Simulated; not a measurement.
Computed results, one entry a study.

```
! title: Work function of Ir(111): what the settings cost and change
! method: plane-wave DFT, PBE, built-in PAW
! program: unnamed code
! settings of one run: metal Ir, face 111, setting cutoff 200 eV
! cost: 13 runs, 13 min in all on 2 threads of Arm Neoverse N1, shared host (the runs of this entry)
! notes: The program’s warnings: cutoff below recommended, model core unresolved on the dense grid and vacuum density over bound. Against the finest mesh, 26 points along a, the coarser ones are off by +0.16 (3), +0.02 (6) and +0.01 (11) eV. The program marks the value as in doubt in “cutoff 200 eV”. The ladder’s slabs use the tabulated experimental lattice constant (two decimals; a low-temperature value for the alkali metals).
! work function, cutoff 200 eV: 6.090 eV
! work function, cutoff 420 eV: 5.504 eV
! work function, cutoff 600 eV: 5.504 eV
! work function, fermi_dirac smearing 0.3 eV: 5.489 eV
CELL_PARAMETERS angstrom
2.71529 0.00000 0.00000
1.35765 2.35151 0.00000
0.00000 0.00000 31.30215
ATOMIC_POSITIONS crystal
Ir 0.00000 0.00000 0.28752
Ir 0.33333 0.33333 0.35835
Ir 0.66667 0.66667 0.42917
Ir 0.00000 0.00000 0.50000
Ir 0.33333 0.33333 0.57083
Ir 0.66667 0.66667 0.64165
Ir 0.00000 0.00000 0.71248
```

[Logs are printed without paths, hosts, clocks, repeated set-up lines and the standing remarks that a program may print on its own settings, such as how far it seeks lower states.]

[Hosts, paths, dates, database ids (printed as entryN), source tags and the programs' standing remarks are cut or masked in the printed files.]

[Maps of the electrostatic potential energy from the program leave out the sawtooth potential of an applied field or a dipole correction, so their vacuum need not be flat; planar profiles and work functions include it.]
